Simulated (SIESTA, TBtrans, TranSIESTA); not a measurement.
# Transport through N2 in line between two Zr chains (relaxed at zero bias, lead layers held), part 2 of 4

Which level of theory is enough for the transmission of N2 in line between two Zr chains (relaxed at zero bias, lead layers held)? The current runs along the third cell vector; the first and last atoms are layers of the leads.

SIESTA 5.4.2, TranSIESTA 5.4.2 and TBtrans 5.4.2; PBE, numerical atomic orbitals (DZP), PseudoDojo norm-conserving files converted to PSML; other levels are named step by step (the session's first sound run).

So far. Step 2 (Relaxing the channel): The path lists 14 of the run's 15 geometries; the energy of the last one is missing from the table. From the first geometry to the last the energy changes by -1.23 eV. Step 3 (One principal layer of the lead): SIESTA lists orbital radii in bohr. The longest on the lead's atoms, 7.89 bohr, is 4.18 Å, so two such orbitals overlap up to 8.35 Å; the nearest atoms of layers two apart are 10.40 Å apart.

### Step 4. Self-consistent junction, 0 V, case PBE, DZP

This step: PBE, numerical atomic orbitals (DZP), PseudoDojo norm-conserving files converted to PSML; open system by non-equilibrium Green functions (TranSIESTA 5.4.2).

System of this step: N2 in line between two Zr chains as built, then relaxed. The cell holds 12 atoms: 10 Zr and 2 N. Cell: a = 9.000 Å, b = 9.000 Å, c = 28.152 Å, α = 90.0°, β = 90.0°, γ = 90.0°. Regions: left electrode layer, 3 atoms (3 Zr); scattering region, 6 atoms (4 Zr and 2 N); right electrode layer, 3 atoms (3 Zr). Vacuum lies along a and b. The structure's axis is c.

The scattering region is made self-consistent with the leads attached; the density comes from a contour in the complex plane, and the charge is free to flow in or out.

DEV.fdf

```
SystemLabel DEV
NumberOfAtoms 12
NumberOfSpecies 2
%block ChemicalSpeciesLabel
  1 40 Zr
  2 7 N
%endblock ChemicalSpeciesLabel
LatticeConstant 1.0 Ang
%block LatticeVectors
  9.000000 0.000000 0.000000
  0.000000 9.000000 0.000000
  0.000000 0.000000 28.152200
%endblock LatticeVectors
AtomicCoordinatesFormat Ang
%block AtomicCoordinatesAndAtomicSpecies
  4.500000 4.500000 1.300000 1
  4.500000 4.500000 3.900000 1
  4.500000 4.500000 6.500000 1
  4.500000 4.500000 9.002557 1
  4.500000 4.500000 11.501747 1
  4.500000 4.500000 13.459658 2
  4.500000 4.500000 14.692558 2
  4.500000 4.500000 16.650475 1
  4.500000 4.500000 19.149603 1
  4.500000 4.500000 21.652200 1
  4.500000 4.500000 24.252200 1
  4.500000 4.500000 26.852200 1
%endblock AtomicCoordinatesAndAtomicSpecies
XC.Functional GGA
XC.Authors PBE
PAO.BasisSize DZP
PAO.EnergyShift 0.01 Ry
PAO.SplitNorm 0.15
Mesh.Cutoff 300 Ry
ElectronicTemperature 300 K
Spin non-polarized
MaxSCFIterations 200
SCF.MustConverge true
SCF.DM.Tolerance 0.002
SCF.H.Tolerance 0.03 eV
TS.SCF.DM.Tolerance 0.0001
TS.SCF.H.Tolerance 2.205e-04 Ry
SCF.Mixer.Method Pulay
SCF.Mixer.Weight 0.1
SCF.Mixer.History 10
WriteMullikenPop 1
%block kgrid.MonkhorstPack
  1 0 0 0.0
  0 1 0 0.0
  0 0 6 0.0
%endblock kgrid.MonkhorstPack
%block TS.Elecs
  Left
  Right
%endblock TS.Elecs
%block TS.Elec.Left
  HS ELEC.TSHS
  chemical-potential Left
  semi-inf-direction -A3
  electrode-position 1
  bulk true
  Eta 0.0001 eV
  Out-of-core true
  tbt.Out-of-core false
%endblock TS.Elec.Left
%block TS.Elec.Right
  HS ELEC.TSHS
  chemical-potential Right
  semi-inf-direction +A3
  electrode-position end -1
  bulk true
  Eta 0.0001 eV
  Out-of-core true
  tbt.Out-of-core false
%endblock TS.Elec.Right
%block TS.ChemPots
  Left
  Right
%endblock TS.ChemPots
%block TS.ChemPot.Left
  mu V/2
  contour.eq
    begin
      C-Left
      T-Left
    end
%endblock TS.ChemPot.Left
%block TS.Contour.C-Left
  part circle
  from -70.0 eV + V/2 to -10 kT + V/2
  points 40
  method g-legendre
%endblock TS.Contour.C-Left
%block TS.Contour.T-Left
  part tail
  from prev to inf
  points 10
  method g-fermi
%endblock TS.Contour.T-Left
%block TS.ChemPot.Right
  mu -V/2
  contour.eq
    begin
      C-Right
      T-Right
    end
%endblock TS.ChemPot.Right
%block TS.Contour.C-Right
  part circle
  from -70.0 eV - V/2 to -10 kT - V/2
  points 40
  method g-legendre
%endblock TS.Contour.C-Right
%block TS.Contour.T-Right
  part tail
  from prev to inf
  points 10
  method g-fermi
%endblock TS.Contour.T-Right
TS.Elecs.Neglect.Principal true
TS.Contours.Eq.Pole 2.5 eV
%block TS.Contours.nEq
  neq
%endblock TS.Contours.nEq
%block TS.Contour.nEq.neq
  part line
  from -|V|/2 - 5 kT to |V|/2 + 5 kT
  delta 0.02 eV
  method mid-rule
%endblock TS.Contour.nEq.neq
SaveElectrostaticPotential true
DM.UseSaveDM true
SolutionMethod transiesta
TS.Voltage 0 eV
TS.SCF.dQ.Converge false
TS.Contours.nEq.Eta 0.005 eV
```

On the command line:

```console
OMP_NUM_THREADS=1 mpirun -n 2 siesta DEV.fdf > dzp.scf0.out
```

Output:

```text
[set-up: chosen lines alone; mixer, timer, moment and ruler lines and repeats of a warning are left out throughout]
                           *  WELCOME TO SIESTA  *
reinit: Reading from file DEV.fdf
reinit: System Label: DEV
Semicore shell(s) with  8 electrons included in the valence for Zr
# WARNING: This information might be incomplete!
siesta: System type = chain
initatomlists: Number of atoms, orbitals, and projectors:     12   216   196
redata: Spin configuration                          = none
redata: Mesh Cutoff                                 =   300.0000 Ry
redata: Max. number of SCF Iter                     =      200
Total number of electrons:   130.000000
siesta: k-grid: Number of k-points = 4
ts: Voltage                                         =    0.0000 Volts
ts: Electronic temperature                          =  300.000000 K
ts: Solution method                                 =    BTD
ts:           >> Electrodes <<
ts: >> Left
ts:   Semi-infinite direction for electrode         = negative wrt. E3
ts:   Chemical shift                                =    0.000000 eV
ts:   Electronic temperature                        =  300.000000 K
ts:   Bulk H, S in electrode region                 =    T
ts: >> Right
ts:   Semi-infinite direction for electrode         = positive wrt. E3
ts:   Chemical shift                                =    0.000000 eV
ts:   Electronic temperature                        =  300.000000 K
ts:   Bulk H, S in electrode region                 =    T
ts:            >> Residual contour <<
ts:    Number of poles                              =   16
ts:          >> Equilibrium contour <<
 Left principal cell is perfect!
 Right principal cell is perfect!
Attempting to read DM, EDM from TSDE file... Failed...
Attempting to read DM from file... Failed...
transiesta: Initialization run using siesta
InitMesh: MESH = 96 x 96 x 300 = 2764800
InitMesh: Mesh cutoff (required, used) =   300.000   313.848 Ry
[...]
iscf     Eharris(eV)        E_KS(eV)     FreeEng(eV)     dDmax    Ef(eV) dHmax(eV)
   scf:    1   -14216.438011   -14274.952550   -14274.994714  1.119198 -3.391662 21.920355
   scf:    2   -14276.161134   -14282.806001   -14282.835059  0.303363 -3.017133 12.122306
   scf:    3   -14280.072203   -14286.380603   -14286.391992  0.258131 -3.238735  9.706341
   scf:    4   -14289.374185   -14288.765413   -14288.775202  0.100588 -3.066219  1.145121
   scf:    5   -14289.299825   -14289.056674   -14289.070776  0.055597 -3.018831  1.223527
   scf:    6   -14289.271114   -14289.301536   -14289.384150  0.084852 -2.981840  2.219048
   scf:    7   -14289.171455   -14289.393534   -14289.492141  0.039920 -3.007176  1.394226
   scf:    8   -14288.018761   -14289.087109   -14289.185894  0.052753 -3.001193  3.455406
   scf:    9   -14288.430901   -14288.863105   -14288.964725  0.030829 -3.005570  4.145155
   scf:   10   -14287.022533   -14289.007490   -14289.119072  0.069310 -3.058807  3.211433
   scf:   11   -14288.056104   -14289.230287   -14289.335224  0.062577 -3.036377  2.390475
   scf:   12   -14289.378490   -14289.475918   -14289.588413  0.031157 -3.060976  0.431424
   scf:   13   -14289.461799   -14289.479528   -14289.592000  0.008870 -3.059714  0.311734
   scf:   14   -14289.480249   -14289.482404   -14289.595876  0.004043 -3.063286  0.055845
   scf:   15   -14289.483378   -14289.482928   -14289.595991  0.000862 -3.062201  0.023427
SCF Convergence by DM+H criterion
max |DM_out - DM_in|         :     0.0008621176
max |H_out - H_in|      (eV) :     0.0234273003
SCF cycle converged after 15 iterations
[...]
*  WELCOME TO TRANSIESTA  *
[...]
transiesta: Charge distribution, target =    130.00000
Total charge                  [Q]  :    130.00000
Device                        [D]  :     57.09942
Left                          [E1] :    35.07510
Left                 / device [C1] :     0.91419
Right                         [E2] :    35.07521
Right                / device [C2] :     0.91411
Other                         [O]  :      0.92197
Excess charge                [dQ]  :  8.52651E-14
ts-q:         D        E1        C1        E2        C2         dQ
ts-q:    57.381    35.075     0.809    35.075     0.812  0.748E-01
[...]
iscf     Eharris(eV)        E_KS(eV)     FreeEng(eV)     dDmax    Ef(eV) dHmax(eV)
ts-scf:    1   -17515.496211   -17519.428127   -17519.428127  0.267689 -3.062201  1.286464
ts-q:    57.827    35.075     0.811    35.075     0.787  0.497E+00
ts-scf:    2   -17519.298845   -17519.895749   -17519.895749  0.070846 -3.062201  3.876066
ts-q:    56.949    35.075     0.744    35.075     0.763 -0.471E+00
ts-scf:    3   -17510.615727   -17516.426698   -17516.426698  0.139418 -3.062201  3.351530
ts-q:    57.271    35.075     0.784    35.075     0.804 -0.691E-01
ts-scf:    4   -17522.421577   -17519.455583   -17519.455583  0.046517 -3.062201  1.437927
ts-q:    57.242    35.075     0.795    35.075     0.793 -0.978E-01
ts-scf:    5   -17519.527789   -17519.519507   -17519.519507  0.021060 -3.062201  0.805172
ts-q:    57.383    35.075     0.827    35.075     0.823  0.105E+00
ts-scf:    6   -17524.721922   -17522.153225   -17522.153225  0.026110 -3.062201  0.710245
ts-q:    57.302    35.075     0.828    35.075     0.828  0.303E-01
ts-scf:    7   -17522.786731   -17522.482226   -17522.482226  0.017181 -3.062201  0.112678
ts-q:    57.252    35.075     0.832    35.075     0.834 -0.913E-02
ts-scf:    8   -17523.452993   -17522.973701   -17522.973701  0.009447 -3.062201  0.314500
ts-q:    57.265    35.075     0.833    35.075     0.834  0.465E-02
ts-scf:    9   -17523.032634   -17523.002005   -17523.002005  0.002106 -3.062201  0.220535
ts-q:    57.334    35.075     0.839    35.075     0.838  0.835E-01
ts-scf:   10   -17523.373580   -17523.191856   -17523.191856  0.013380 -3.062201  0.406559
ts-q:    57.261    35.075     0.837    35.075     0.837  0.701E-02
ts-scf:   11   -17522.822788   -17523.020013   -17523.020013  0.013844 -3.062201  0.215628
ts-q:    57.289    35.075     0.838    35.075     0.838  0.360E-01
ts-scf:   12   -17523.188729   -17523.103350   -17523.103350  0.005050 -3.062201  0.041481
ts-q:    57.291    35.075     0.838    35.075     0.837  0.379E-01
ts-scf:   13   -17523.110079   -17523.106609   -17523.106609  0.000487 -3.062201  0.050529
ts-q:    57.285    35.075     0.837    35.075     0.837  0.323E-01
ts-scf:   14   -17523.081731   -17523.094587   -17523.094587  0.001083 -3.062201  0.003000
ts-q:    57.285    35.075     0.837    35.075     0.837  0.319E-01
ts-scf:   15   -17523.090943   -17523.092789   -17523.092789  0.000057 -3.062201  0.000831
SCF Convergence by DM+H criterion
max |DM_out - DM_in|         :     0.0000570632
max |H_out - H_in|      (eV) :     0.0008307460
     Q(TS) - Q(dev)          :     0.0319087874
SCF cycle converged after 15 iterations
[...]
siesta: E_KS(eV) =           -14289.4591
[...]
Max    3.296036    constrained
[...]
Max    3.296036    constrained
[...]
transiesta: Charge distribution, target =    130.00000
Total charge                  [Q]  :    130.03191
Device                        [D]  :     57.28504
Left                          [E1] :    35.07510
Left                 / device [C1] :     0.83730
Right                         [E2] :    35.07521
Right                / device [C2] :     0.83729
Other                         [O]  :      0.92197
Excess charge                [dQ]  :  3.19088E-02
[...]
siesta: Final energy (eV):
siesta:  Band Struct. =   -3170.487540
siesta:       Kinetic =    4362.275282
siesta:       Hartree =    9857.473552
siesta:         Edftu =       0.000000
siesta:       Eso     =       0.000000
siesta:    Ext. field =       0.000000
siesta:         Exch. =   -2673.214967
siesta:         Corr. =    -201.262851
siesta:     Bulk bias =       0.000000
siesta:   Exch.-corr. =   -2874.477818
siesta:  Ion-electron =  -24830.280474
siesta:       Ion-ion =    -804.449651
siesta:       Ekinion =       0.000000
siesta: D3 dispersion =       0.000000
siesta:         Total =  -14289.459109
ts:         E-dN  =       0.000000
ts:     Band Stru =   -1361.738538
ts:       Kinetic =    1981.338093
ts:      Ion-elec =  -25682.976965
ts:         Total =  -17523.092789
siesta:         Fermi =      -3.062201
siesta: Atomic forces (eV/Ang):
siesta:      1    0.000000   -0.000000   -0.357118
siesta:      2   -0.000000    0.000000    0.748355
siesta:      3   -0.000000    0.000000    1.894812
siesta:      4   -0.000000   -0.000000   -3.296036
siesta:      5    0.000000   -0.000000   -0.030641
siesta:      6   -0.000000    0.000000   -0.055279
siesta:      7    0.000000    0.000000    0.054982
siesta:      8    0.000000    0.000000    0.030459
siesta:      9    0.000000    0.000000    3.295714
siesta:     10    0.000000   -0.000000   -1.894191
siesta:     11    0.000000   -0.000000   -0.748473
siesta:     12   -0.000000   -0.000000    0.357505
siesta: ----------------------------------------
siesta:    Tot    0.000000   -0.000000    0.000090
[...]
WARNING: BASIS_ENTHALPY and BASIS_HARRIS_ENTHALPY files are deprecated. They will be removed in future releases.
[...]
Mulliken Atomic Populations:
Atom #   charge [q] valence [e]  Species
     1    -0.020384   12.020384  Zr
     2     0.061766   11.938234  Zr
     3     0.003880   11.996120  Zr
     4    -0.065527   12.065527  Zr
     5     0.138045   11.861955  Zr
     6    -0.133639    5.133639  N
     7    -0.133647    5.133647  N
     8     0.137994   11.862006  Zr
     9    -0.065559   12.065559  Zr
    10     0.003917   11.996083  Zr
    11     0.061680   11.938320  Zr
    12    -0.020435   12.020435  Zr
--------------------
 Total    -0.031909
[...]
dhscf: Vacuum level (max, mean) =   -0.102522   -0.235031 eV
[...]
Job completed
Job completed
```

It took 47 s on 2 MPI ranks of Arm Neoverse V2, shared host; peak memory 0.78 GiB.

This step gave:

```
orbitals                         : 216
excess charge of the open region : 0.0319 e
```

The open region is not held to a fixed charge; it ends 0.032 electron over neutrality, which can shift levels.

### Step 5. T(E) at 0 V, case PBE, DZP

This step: PBE, numerical atomic orbitals (DZP), PseudoDojo norm-conserving files converted to PSML; open system by non-equilibrium Green functions (TBtrans 5.4.2).

T(E) comes from the Green function of the saved Hamiltonian with both leads attached, energy by energy.

TBT.fdf

```
TS.Voltage 0 eV
%block TBT.k
  1 0 0 0.0
  0 1 0 0.0
  0 0 1 0.0
%endblock TBT.k
%block TBT.Contour.line
  from -2.0125 eV to 2.0125 eV
  delta 0.025 eV
  method mid-rule
%endblock TBT.Contour.line
TBT.T.Bulk true
TBT.DOS.Gf true
TBT.T.Eig 3
TBT.Elecs.Eta 0.0001 eV
TBT.DOS.A true
TBT.Current.Orb true
%include DEV.fdf
```

On the command line:

```console
OMP_NUM_THREADS=1 mpirun -n 2 tbtrans TBT.fdf > dzp.tbt0.out
```

Output:

```text
[set-up: chosen lines alone; mixer, timer, moment and ruler lines and repeats of a warning are left out throughout]
                           *  WELCOME TO TBtrans  *
reinit: Reading from file TBT.fdf
reinit: System Label: DEV
tbt: Number of transport k-points = 1
tbt: Electronic temperature (reference)             =  300.0000 K
tbt: No applied bias
tbt:           >> Electrodes <<
tbt: >> Left
tbt:   Chemical shift                               =    0.000000 eV
tbt:   Electronic temperature                       =  300.000000 K
tbt:   Electrode self-energy imaginary Eta          =  0.1000E-03 eV
tbt: >> Right
tbt:   Chemical shift                               =    0.000000 eV
tbt:   Electronic temperature                       =  300.000000 K
tbt:   Electrode self-energy imaginary Eta          =  0.1000E-03 eV
ts:              >> TBtrans contour <<
 Left principal cell is perfect!
 Right principal cell is perfect!
Region (6): [A]-device
  [ 4 -- 9 ]
  [ 1 -- 3 ]
  [ 4 -- 7 ]
  [ 10 -- 12 ]
  [ 6 -- 9 ]
Region (3): [TRI] device region
tbt: [memory] sum of electrode and sparse: 998.398 kB
tbt: Estimated file size of DEV.TBT.nc: 5.108 MB
[...]
Currents (ensure entire Fermi function window):
Left -> Right, V [V] / I [A]:  0.00000     V /  0.00000     A
Left -> Right, V [V] / P [W]:  0.00000     V /  0.00000     W
```

It took 2.5 s on 2 MPI ranks; peak memory 0.18 GiB.

This step gave:

* transmission at the Fermi level: 2.067
* open channels of the lead: 5.927
* conductance: 2.065 G₀
* thermopower: 0.1522 μV/K

One spin. Table of transmission by energy, zero at the Fermi level:

| energy (eV) | transmission |
| --- | --- |
| -2.000 | 0.00676 |
| -1.900 | 0.00832 |
| -1.800 | 0.00984 |
| -1.700 | 0.0110 |
| -1.600 | 0.376 |
| -1.500 | 2.00 |
| -1.400 | 1.96 |
| -1.300 | 1.90 |
| -1.200 | 1.87 |
| -1.100 | 1.87 |
| -1.000 | 1.92 |
| -0.900 | 1.95 |
| -0.800 | 1.97 |
| -0.700 | 2.00 |
| -0.600 | 2.02 |
| -0.500 | 2.04 |
| -0.400 | 2.05 |
| -0.300 | 2.06 |
| -0.200 | 2.07 |
| -0.100 | 2.07 |
| 0.000 | 2.07 |
| 0.100 | 2.06 |
| 0.200 | 2.04 |
| 0.300 | 2.02 |
| 0.400 | 1.99 |
| 0.500 | 1.95 |
| 0.600 | 1.89 |
| 0.700 | 1.81 |
| 0.800 | 1.71 |
| 0.900 | 1.58 |
| 1.000 | 1.45 |
| 1.100 | 1.37 |
| 1.200 | 1.71 |
| 1.225 | 2.05 |
| 1.300 | 0.0533 |
| 1.400 | 0.0521 |
| 1.500 | 0.0511 |
| 1.600 | 0.0505 |
| 1.700 | 0.0502 |
| 1.800 | 0.0502 |
| 1.900 | 0.0508 |
| 2.000 | 0.0520 |

Mulliken DOS an atom, one spin over height of the atomic layer and energy from the Fermi level.

Values in states/eV, 22 rows by 6 columns, each cell a mean:
```
0.49 0.20 0.01 0.01 0.20 0.49
1.86 0.54 0.01 0.01 0.54 1.86
1.75 0.64 0.01 0.01 0.64 1.75
1.25 0.65 0.01 0.01 0.65 1.25
1.96 1.29 0.13 0.13 1.29 1.96
1.32 1.41 0.17 0.17 1.41 1.32
0.90 1.60 0.19 0.19 1.60 0.90
0.66 1.91 0.19 0.19 1.90 0.66
0.76 2.20 0.19 0.19 2.20 0.76
1.37 2.40 0.19 0.19 2.40 1.37
3.41 3.13 0.19 0.19 3.13 3.41
0.52 0.66 0.18 0.18 0.66 0.52
0.53 0.68 0.18 0.18 0.68 0.53
0.57 0.71 0.18 0.18 0.71 0.57
0.64 0.74 0.17 0.17 0.74 0.64
0.78 0.78 0.16 0.16 0.78 0.78
1.05 0.86 0.16 0.16 0.86 1.05
1.09 0.85 0.14 0.14 0.85 1.09
1.17 0.72 0.13 0.13 0.72 1.17
1.02 0.49 0.08 0.08 0.49 1.02
0.29 0.10 0.01 0.01 0.10 0.29
0.19 0.05 0.01 0.01 0.05 0.19
```
Columns: height of the atomic layer (Å) from 9.00 to 19.1 (not evenly spaced); rows upwards: energy from the Fermi level (eV) from -2 to 2.

One spin. Table of open channels of the lead by energy, zero at the Fermi level:

| energy (eV) | open channels of the lead |
| --- | --- |
| -2.000 | 1.000 |
| -1.900 | 1.000 |
| -1.800 | 1.000 |
| -1.700 | 1.000 |
| -1.600 | 2.99 |
| -1.500 | 3.00 |
| -1.400 | 3.00 |
| -1.300 | 3.00 |
| -1.200 | 3.00 |
| -1.100 | 3.00 |
| -1.000 | 4.00 |
| -0.900 | 4.00 |
| -0.800 | 4.00 |
| -0.700 | 4.00 |
| -0.600 | 4.00 |
| -0.500 | 4.00 |
| -0.400 | 4.00 |
| -0.300 | 4.00 |
| -0.200 | 4.00 |
| -0.100 | 4.00 |
| 0.000 | 5.93 |
| 0.100 | 6.00 |
| 0.200 | 6.00 |
| 0.300 | 6.00 |
| 0.400 | 6.00 |
| 0.500 | 6.00 |
| 0.600 | 6.00 |
| 0.700 | 6.00 |
| 0.800 | 6.00 |
| 0.900 | 6.00 |
| 1.000 | 6.00 |
| 1.100 | 6.00 |
| 1.200 | 5.99 |
| 1.300 | 4.00 |
| 1.400 | 4.00 |
| 1.500 | 4.00 |
| 1.600 | 4.00 |
| 1.700 | 4.00 |
| 1.800 | 2.00 |
| 1.900 | 2.00 |
| 2.000 | 2.00 |

The density of states, device has structure finer than the step of the table below, so its rows give means over 0.2 eV, whole bins alone (the curve runs from -2 to 2 eV). Peaks (eV: height): 0.00: 26.6, 1.25: 10.1, 1.73: 8.37.

One spin; device region. The density of states, device by energy, zero at the Fermi level; means over each step:

```csv
energy (eV),"density of states, device (states/eV)"
-1.8,0.692
-1.6,2.50
-1.4,4.05
-1.2,4.15
-1.0,4.07
-0.8,3.39
-0.6,3.04
-0.4,2.85
-0.2,2.75
0.0,11.2
0.2,9.13
0.4,6.72
0.6,5.63
0.8,5.35
1.0,5.75
1.2,6.92
1.4,3.91
1.6,5.30
1.8,3.02
```

Eigenchannel transmission against energy, zero at the Fermi level:

| energy (eV) | channel 1 | channel 2 | channel 3 |
| --- | --- | --- | --- |
| -2.000 | 0.00676 | 3.2e-10 | 3.2e-10 |
| -1.800 | 0.00984 | 6.3e-8 | 6.3e-8 |
| -1.600 | 0.183 | 0.183 | 0.0113 |
| -1.400 | 0.977 | 0.977 | 0.00627 |
| -1.200 | 0.935 | 0.935 | 1.6e-5 |
| -1.000 | 0.940 | 0.940 | 0.0428 |
| -0.800 | 0.961 | 0.961 | 0.0500 |
| -0.600 | 0.981 | 0.981 | 0.0545 |
| -0.400 | 0.994 | 0.994 | 0.0584 |
| -0.200 | 1.000 | 1.000 | 0.0614 |
| 0.000 | 0.998 | 0.998 | 0.0632 |
| 0.200 | 0.987 | 0.987 | 0.0634 |
| 0.400 | 0.963 | 0.963 | 0.0618 |
| 0.600 | 0.913 | 0.913 | 0.0587 |
| 0.800 | 0.823 | 0.823 | 0.0547 |
| 1.000 | 0.697 | 0.697 | 0.0504 |
| 1.200 | 0.828 | 0.828 | 0.0462 |
| 1.400 | 0.0425 | 0.00954 | 3.0e-5 |
| 1.600 | 0.0394 | 0.0110 | 3.4e-5 |
| 1.800 | 0.0368 | 0.0134 | 1.2e-10 |
| 2.000 | 0.0347 | 0.0173 | 1.0e-12 |

The conductance is 2.06 G0. By hand: With G0 = 2e²/h = 77.48 µS, G = 2.06 × 77.48 µS = 160 µS, a resistance of 6.25 kΩ.

[end of part 2 of 4]

[Logs are printed without paths, hosts, clocks, repeated set-up lines and the standing remarks that a program may print on its own settings, such as how far it seeks lower states.]

[Hosts, paths, dates, database ids (printed as entryN), source tags and the programs' standing remarks are cut or masked in the printed files.]

[The hand estimate by Mott's formula is printed only where it lies within 25 % of the full integral.]
